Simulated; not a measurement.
Computed results, one entry a study.

```
! title: Simulated STM of Pd(100)-(2x1)-Ag surface alloy
! method: plane-wave DFT, PBE, built-in PAW; Tersoff-Hamann images (and 1 further level or step)
! program: unnamed code
! settings of one run: cutoff 420 eV, 12×22×1 k-mesh, Fermi-Dirac occupations, smearing width 0.05 eV, surface Pd(100)-(2x1)-Ag surface alloy, biases (-0.1, -0.5, -1, 0.1, 0.5, 1) V, heights (3.5) Å, PAW set soft 2
! cost: 4 runs, 7.1 min in all on 4 threads of Arm Neoverse V1, shared host (the runs of this entry)
! notes: The program’s warnings: xc potential rough in thin density. Windows of 0.1 eV or less hold few states of the mesh, so their images are sensitive to sampling. The in-plane cell was held at the value typed in, not relaxed. Spin-orbit coupling is left out, which matters for the bands of elements this heavy.
! work function: 4.84 eV
! filled states, sample bias -0.1 V, setpoint the mean density at 3.5 Å: corrugation 0.078 Å, highest over Pd
! filled states, sample bias -0.5 V, setpoint the mean density at 3.5 Å: corrugation 0.12 Å, highest over Pd
! filled states, sample bias -1 V, setpoint the mean density at 3.5 Å: corrugation 0.12 Å, highest over Pd
! empty states, sample bias +0.1 V, setpoint the mean density at 3.5 Å: corrugation 0.069 Å, highest over Ag
! empty states, sample bias +0.5 V, setpoint the mean density at 3.5 Å: corrugation 0.071 Å, highest over Ag
! empty states, sample bias +1 V, setpoint the mean density at 3.5 Å: corrugation 0.096 Å, highest over Ag
CELL_PARAMETERS angstrom
5.50129 0.00000 0.00000
0.00000 2.75065 0.00000
0.00000 0.00000 23.23100
ATOMIC_POSITIONS crystal
Pd 0.25000 0.50000 0.36589
Pd 0.75000 0.50000 0.36589
Pd 0.00000 0.00000 0.44961
Pd 0.50000 0.00000 0.44961
Pd 0.25134 0.50000 0.53626
Pd 0.74866 0.50000 0.53626
Pd 0.00000 0.00000 0.62124
Ag 0.50000 0.00000 0.62815
```

[Logs are printed without paths, hosts, clocks, repeated set-up lines and the standing remarks that a program may print on its own settings, such as how far it seeks lower states.]

[Hosts, paths, dates, database ids (printed as entryN), source tags and the programs' standing remarks are cut or masked in the printed files.]
